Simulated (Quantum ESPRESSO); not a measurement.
## Carriers in Li3TeI (invented, antiperovskite type)

Wanted: the gap, valleys, effective masses and constant-relaxation-time transport of Li3TeI (invented, antiperovskite type).

Calculated with Quantum ESPRESSO 7.5; DFT PBE, scalar-relativistic, plane waves, SG15 norm-conserving pseudopotentials.

**1. Set-up**

It takes space group Pm-3m (No. 221, cubic). Conventional cell: a = 5.940 Å, b = 5.940 Å, c = 5.940 Å, α = 90.00°, β = 90.00°, γ = 90.00°. I has 12 Li at 4.20 Å nearest. Nearest to Te lie 6 Li at 2.97 Å. Nearest to Li lie 2 Te at 2.97 Å. Farther neighbours and most contacts between anions are not listed.

**2. A first look on a coarse mesh**

A coarse mesh with broad smearing shows cheaply whether there is a gap and how far the cell is from rest. The later settings follow from it.

probe.in reads:

```
&CONTROL
  calculation = 'scf'
  prefix      = 'x'
  outdir      = './tmp'
  pseudo_dir  = './pseudo'
  tprnfor     = .true.
  tstress     = .true.
  verbosity   = 'high'
/
&SYSTEM
  ibrav       = 0
  nat         = 5
  ntyp        = 3
  ecutwfc     = 80.0
  occupations = 'smearing'
  smearing    = 'gaussian'
  degauss     = 0.01
/
&ELECTRONS
  conv_thr         = 1.0d-07
  mixing_beta      = 0.7
  electron_maxstep = 100
/
ATOMIC_SPECIES
 I     126.9045  I.upf
 Te    127.6000  Te.upf
 Li      6.9400  Li.upf
CELL_PARAMETERS angstrom
     5.940000000    0.000000000    0.000000000
     0.000000000    5.940000000    0.000000000
     0.000000000    0.000000000    5.940000000
ATOMIC_POSITIONS crystal
 I      0.000000000   0.000000000   0.000000000
 Te     0.500000000   0.500000000   0.500000000
 Li     0.500000000   0.500000000   0.000000000
 Li     0.500000000   0.000000000   0.500000000
 Li     0.000000000   0.500000000   0.500000000
K_POINTS automatic
 4 4 4 0 0 0
```

Launch:

```console
$ OMP_NUM_THREADS=1 mpirun -n 4 pw.x -nk 4 -in probe.in > probe.out
```

Output:

```text
Program PWSCF v.7.5

     This program is part of the open-source Quantum ESPRESSO suite
     for quantum simulation of materials; please cite
         "P. Giannozzi et al., J. Phys.:Condens. Matter 21 395502 (2009);
         "P. Giannozzi et al., J. Phys.:Condens. Matter 29 465901 (2017);
         "P. Giannozzi et al., J. Chem. Phys. 152 154105 (2020);
     in publications or presentations arising from this work. More details at

     Message from routine setup:
     using ibrav=0 with symmetry is DISCOURAGED, use correct ibrav instead

     G-vector sticks info
     --------------------
     sticks:   dense  smooth     PW     G-vecs:    dense   smooth      PW
     Sum        3205    3205    885               136675   136675   20005

     Using Slab Decomposition

     bravais-lattice index     =            0
     lattice parameter (alat)  =      11.2250  a.u.
     unit-cell volume          =    1414.3469 (a.u.)^3
     number of atoms/cell      =            5
     number of atomic types    =            3
     number of electrons       =        42.00
     number of Kohn-Sham states=           25
     kinetic-energy cutoff     =      80.0000  Ry
     charge density cutoff     =     320.0000  Ry
     scf convergence threshold =      1.0E-07
     mixing beta               =       0.7000
     number of iterations used =            8  plain     mixing
     Exchange-correlation= PBE
                           (   1   4   3   4   0   0   0)

     celldm(1)=  11.224973  celldm(2)=   0.000000  celldm(3)=   0.000000
     celldm(4)=   0.000000  celldm(5)=   0.000000  celldm(6)=   0.000000

     crystal axes: (cart. coord. in units of alat)
               a(1) = (   1.000000   0.000000   0.000000 )
               a(2) = (   0.000000   1.000000   0.000000 )
               a(3) = (   0.000000   0.000000   1.000000 )

     reciprocal axes: (cart. coord. in units 2 pi/alat)
               b(1) = (  1.000000  0.000000  0.000000 )
               b(2) = (  0.000000  1.000000  0.000000 )
               b(3) = (  0.000000  0.000000  1.000000 )

     PseudoPot. # 1 for I  read from file:
     ./pseudo/I.upf
     Pseudo is Norm-conserving, Zval = 17.0
     Using radial grid of  602 points,  6 beta functions with:
                l(1) =   0
                l(2) =   0
                l(3) =   1
                l(4) =   1
                l(5) =   2
                l(6) =   2

     PseudoPot. # 2 for Te read from file:
     ./pseudo/Te.upf
     Pseudo is Norm-conserving, Zval = 16.0
     Using radial grid of  602 points,  6 beta functions with:
                l(1) =   0
                l(2) =   0
                l(3) =   1
                l(4) =   1
                l(5) =   2
                l(6) =   2

     PseudoPot. # 3 for Li read from file:
     ./pseudo/Li.upf
     Pseudo is Norm-conserving, Zval =  3.0
     Using radial grid of  602 points,  4 beta functions with:
                l(1) =   0
                l(2) =   0
                l(3) =   1
                l(4) =   1

     atomic species   valence    mass     pseudopotential
     I                17.00   126.90450     I ( 1.00)
     Te               16.00   127.60000     Te( 1.00)
     Li                3.00     6.94000     Li( 1.00)

     48 Sym. Ops., with inversion, found

                                    s                        frac. trans.

      isym =  1     identity

 cryst.   s( 1) = (     1          0          0      )
                  (     0          1          0      )
                  (     0          0          1      )

 cart.    s( 1) = (  1.0000000  0.0000000  0.0000000 )
                  (  0.0000000  1.0000000  0.0000000 )
                  (  0.0000000  0.0000000  1.0000000 )

      isym =  2     180 deg rotation - cart. axis [0,0,1]

 cryst.   s( 2) = (    -1          0          0      )
                  (     0         -1          0      )
                  (     0          0          1      )

 cart.    s( 2) = ( -1.0000000  0.0000000  0.0000000 )
                  (  0.0000000 -1.0000000  0.0000000 )
                  (  0.0000000  0.0000000  1.0000000 )

      isym =  3     180 deg rotation - cart. axis [0,1,0]

 cryst.   s( 3) = (    -1          0          0      )
                  (     0          1          0      )
                  (     0          0         -1      )

 cart.    s( 3) = ( -1.0000000  0.0000000  0.0000000 )
                  (  0.0000000  1.0000000  0.0000000 )
                  (  0.0000000  0.0000000 -1.0000000 )

      isym =  4     180 deg rotation - cart. axis [1,0,0]

 cryst.   s( 4) = (     1          0          0      )
                  (     0         -1          0      )
                  (     0          0         -1      )

 cart.    s( 4) = (  1.0000000  0.0000000  0.0000000 )
                  (  0.0000000 -1.0000000  0.0000000 )
                  (  0.0000000  0.0000000 -1.0000000 )

      isym =  5     180 deg rotation - cart. axis [1,1,0]

 cryst.   s( 5) = (     0          1          0      )
[...]
cart.    s( 5) = (  0.0000000  1.0000000  0.0000000 )
[...]
isym =  6     180 deg rotation - cart. axis [1,-1,0]

 cryst.   s( 6) = (     0         -1          0      )
[...]
cart.    s( 6) = (  0.0000000 -1.0000000  0.0000000 )
[...]
isym =  7      90 deg rotation - cart. axis [0,0,-1]

 cryst.   s( 7) = (     0         -1          0      )
[...]
cart.    s( 7) = (  0.0000000  1.0000000  0.0000000 )
[...]
isym =  8      90 deg rotation - cart. axis [0,0,1]

 cryst.   s( 8) = (     0          1          0      )
[...]
cart.    s( 8) = (  0.0000000 -1.0000000  0.0000000 )
[...]
isym =  9     180 deg rotation - cart. axis [1,0,1]

 cryst.   s( 9) = (     0          0          1      )
[...]
cart.    s( 9) = (  0.0000000  0.0000000  1.0000000 )
[...]
isym = 10     180 deg rotation - cart. axis [-1,0,1]

 cryst.   s(10) = (     0          0         -1      )
[...]
cart.    s(10) = (  0.0000000  0.0000000 -1.0000000 )
[...]
isym = 11      90 deg rotation - cart. axis [0,1,0]

 cryst.   s(11) = (     0          0         -1      )
[...]
cart.    s(11) = (  0.0000000  0.0000000  1.0000000 )
[...]
isym = 12      90 deg rotation - cart. axis [0,-1,0]

 cryst.   s(12) = (     0          0          1      )
[...]
6.3692

     occupation numbers
     1.0000   1.0000   1.0000   1.0000   1.0000   1.0000   1.0000   1.0000
     1.0000   1.0000   1.0000   1.0000   1.0000   1.0000   1.0000   1.0000
     1.0000   1.0000   1.0000   1.0000   1.0000   0.0000   0.0000   0.0000
     0.0000

          k = 0.0000 0.0000-0.5000 ( 17080 PWs)   bands (ev):

   -45.7339 -45.7338 -45.7337 -42.3116 -42.3116 -42.3115 -42.3115 -42.3115
   -34.0473 -34.0473 -34.0397 -34.0397 -34.0397  -9.7656  -8.2692  -0.3316
    -0.1610  -0.0647  -0.0647   0.1778   0.1778   4.6530   5.0531   5.3306
     5.5296

     occupation numbers
     1.0000   1.0000   1.0000   1.0000   1.0000   1.0000   1.0000   1.0000
[...]
0.0000

          k = 0.0000 0.2500 0.2500 ( 17085 PWs)   bands (ev):

[...]
5.7017

     occupation numbers
[...]
0.0000

          k = 0.0000 0.2500-0.5000 ( 17104 PWs)   bands (ev):

[...]
5.6999

     occupation numbers
[...]
0.0000

          k = 0.0000-0.5000-0.5000 ( 17036 PWs)   bands (ev):

[...]
5.4142

     occupation numbers
[...]
0.0000

          k = 0.2500 0.2500 0.2500 ( 17073 PWs)   bands (ev):

[...]
5.2789

     occupation numbers
[...]
0.0000

          k = 0.2500 0.2500-0.5000 ( 17066 PWs)   bands (ev):

[...]
5.5101

     occupation numbers
[...]
0.0000

          k = 0.2500-0.5000-0.5000 ( 17128 PWs)   bands (ev):

[...]
5.1903

     occupation numbers
[...]
1.0000   1.0000   1.0000   1.0000   1.0000   1.0000   1.0000   1.0000
     1.0000   1.0000   1.0000   1.0000   1.0000   0.0000   0.0000   0.0000
     0.0000

          k =-0.5000-0.5000-0.5000 ( 17256 PWs)   bands (ev):

   -45.7338 -45.7338 -45.7338 -42.3116 -42.3116 -42.3115 -42.3115 -42.3115
   -34.0473 -34.0473 -34.0397 -34.0397 -34.0397  -9.7511  -8.2723  -0.1659
    -0.1659  -0.1659  -0.1157  -0.1157  -0.1157   5.0842   5.0842   5.0842
     6.4826

     occupation numbers
     1.0000   1.0000   1.0000   1.0000   1.0000   1.0000   1.0000   1.0000
     1.0000   1.0000   1.0000   1.0000   1.0000   1.0000   1.0000   1.0000
     1.0000   1.0000   1.0000   1.0000   1.0000   0.0000   0.0000   0.0000
     0.0000

     the Fermi energy is     1.6918 ev

!    total energy              =    -416.49262599 Ry
     estimated scf accuracy    <       0.00000004 Ry
     smearing contrib. (-TS)   =      -0.00000000 Ry
     internal energy E=F+TS    =    -416.49262599 Ry

     The total energy is F=E-TS. E is the sum of the following terms:
     one-electron contribution =    -311.26483787 Ry
     hartree contribution      =     147.16074567 Ry
     xc contribution           =     -47.79797092 Ry
     ewald contribution        =    -204.59056287 Ry

     convergence has been achieved in   7 iterations

     Forces acting on atoms (cartesian axes, Ry/au):

     atom    1 type  1   force =     0.00000000    0.00000000    0.00000000
     atom    2 type  2   force =     0.00000000    0.00000000    0.00000000
     atom    3 type  3   force =     0.00000000    0.00000000    0.00000000
     atom    4 type  3   force =     0.00000000    0.00000000    0.00000000
     atom    5 type  3   force =     0.00000000    0.00000000    0.00000000
     The non-local contrib.  to forces
     atom    1 type  1   force =     0.00000000    0.00000000    0.00000000
     atom    2 type  2   force =     0.00000000    0.00000000    0.00000000
     atom    3 type  3   force =     0.00000000    0.00000000    0.00000000
     atom    4 type  3   force =     0.00000000    0.00000000    0.00000000
     atom    5 type  3   force =     0.00000000    0.00000000    0.00000000
     The ionic contribution  to forces
     atom    1 type  1   force =    -0.00000000   -0.00000000   -0.00000000
     atom    2 type  2   force =     0.00000000    0.00000000    0.00000000
     atom    3 type  3   force =     0.00000000    0.00000000   -0.00000000
     atom    4 type  3   force =     0.00000000   -0.00000000    0.00000000
     atom    5 type  3   force =    -0.00000000    0.00000000    0.00000000
     The local contribution  to forces
     atom    1 type  1   force =     0.00000000    0.00000000    0.00000000
[...]
The core correction contribution to forces
[...]
The Hubbard contrib.    to forces
[...]
atom    3 type  3   force =     0.00000000    0.00000000    0.00000000
     atom    4 type  3   force =     0.00000000    0.00000000    0.00000000
     atom    5 type  3   force =     0.00000000    0.00000000    0.00000000
     The SCF correction term to forces
     atom    1 type  1   force =     0.00000000   -0.00000000    0.00000000
     atom    2 type  2   force =    -0.00000000   -0.00000000   -0.00000000
     atom    3 type  3   force =     0.00000000    0.00000000   -0.00000000
     atom    4 type  3   force =    -0.00000000    0.00000000   -0.00000000
     atom    5 type  3   force =    -0.00000000    0.00000000   -0.00000000

     Total force =     0.000000     Total SCF correction =     0.000000

     Computing stress (Cartesian axis) and pressure

          total   stress  (Ry/bohr**3)                   (kbar)     P=      -30.81
  -0.00020942   0.00000000   0.00000000          -30.81        0.00        0.00
   0.00000000  -0.00020942   0.00000000            0.00      -30.81        0.00
   0.00000000   0.00000000  -0.00020942            0.00        0.00      -30.81

     kinetic stress (kbar)  14059.46      0.00      0.00
                                0.00  14059.46      0.00
                                0.00      0.00  14059.46

     local   stress (kbar)  -5878.25      0.00      0.00
                                0.00  -5878.25     -0.00
                                0.00     -0.00  -5878.25

     nonloc. stress (kbar)  -4648.23      0.00      0.00
                                0.00  -4648.23      0.00
                                0.00      0.00  -4648.23

     hartree stress (kbar)   5102.02     -0.00     -0.00
                               -0.00   5102.02     -0.00
                               -0.00     -0.00   5102.02

     exc-cor stress (kbar)  -1572.71      0.00      0.00
                                0.00  -1572.71      0.00
                                0.00      0.00  -1572.71

     corecor stress (kbar)      0.00      0.00      0.00
                                0.00      0.00      0.00
                                0.00      0.00      0.00

     ewald   stress (kbar)  -7093.10     -0.00      0.00
                               -0.00  -7093.10      0.00
                                0.00      0.00  -7093.10

     hubbard stress (kbar)      0.00      0.00      0.00
                                0.00      0.00      0.00
                                0.00      0.00      0.00

     DFT-D   stress (kbar)      0.00      0.00      0.00
[...]
XDM     stress (kbar)      0.00      0.00      0.00
[...]
dft-nl  stress (kbar)      0.00      0.00      0.00
                                0.00      0.00      0.00
                                0.00      0.00      0.00

     TS-vdW  stress (kbar)      0.00      0.00      0.00
                                0.00      0.00      0.00
                                0.00      0.00      0.00

     MDB     stress (kbar)      0.00      0.00      0.00
                                0.00      0.00      0.00
                                0.00      0.00      0.00

     3D-RISM stress (kbar)      0.00      0.00      0.00
                                0.00      0.00      0.00
                                0.00      0.00      0.00

     Writing all to output data dir ./tmp/x.save/ :
     XML data file, charge density, pseudopotentials, collected wavefunctions

   JOB DONE.
```

Elapsed: 18 s, on 4 MPI ranks of Arm Neoverse V1, shared host; peak memory 0.19 GiB.

Numbers from this step:

* free energy: -5666.6709 eV
* energy per atom: -1133.3342 eV
* volume per atom: 41.92 Å³
* pressure: -3.081 GPa
* gap on the ground-state mesh: 2.402 eV

The cell starts stretched (-3.1 GPa), and the mesh shows a gap of 2.40 eV.

(Continued in part 2 of 5.)

[Launcher and loader lines and one remark on files are left out of these logs.]

[Logs are printed without paths, hosts, clocks, repeated set-up lines and the standing remarks that a program may print on its own settings, such as how far it seeks lower states.]

[Hosts, paths, dates, database ids (printed as entryN), source tags and the programs' standing remarks are cut or masked in the printed files.]
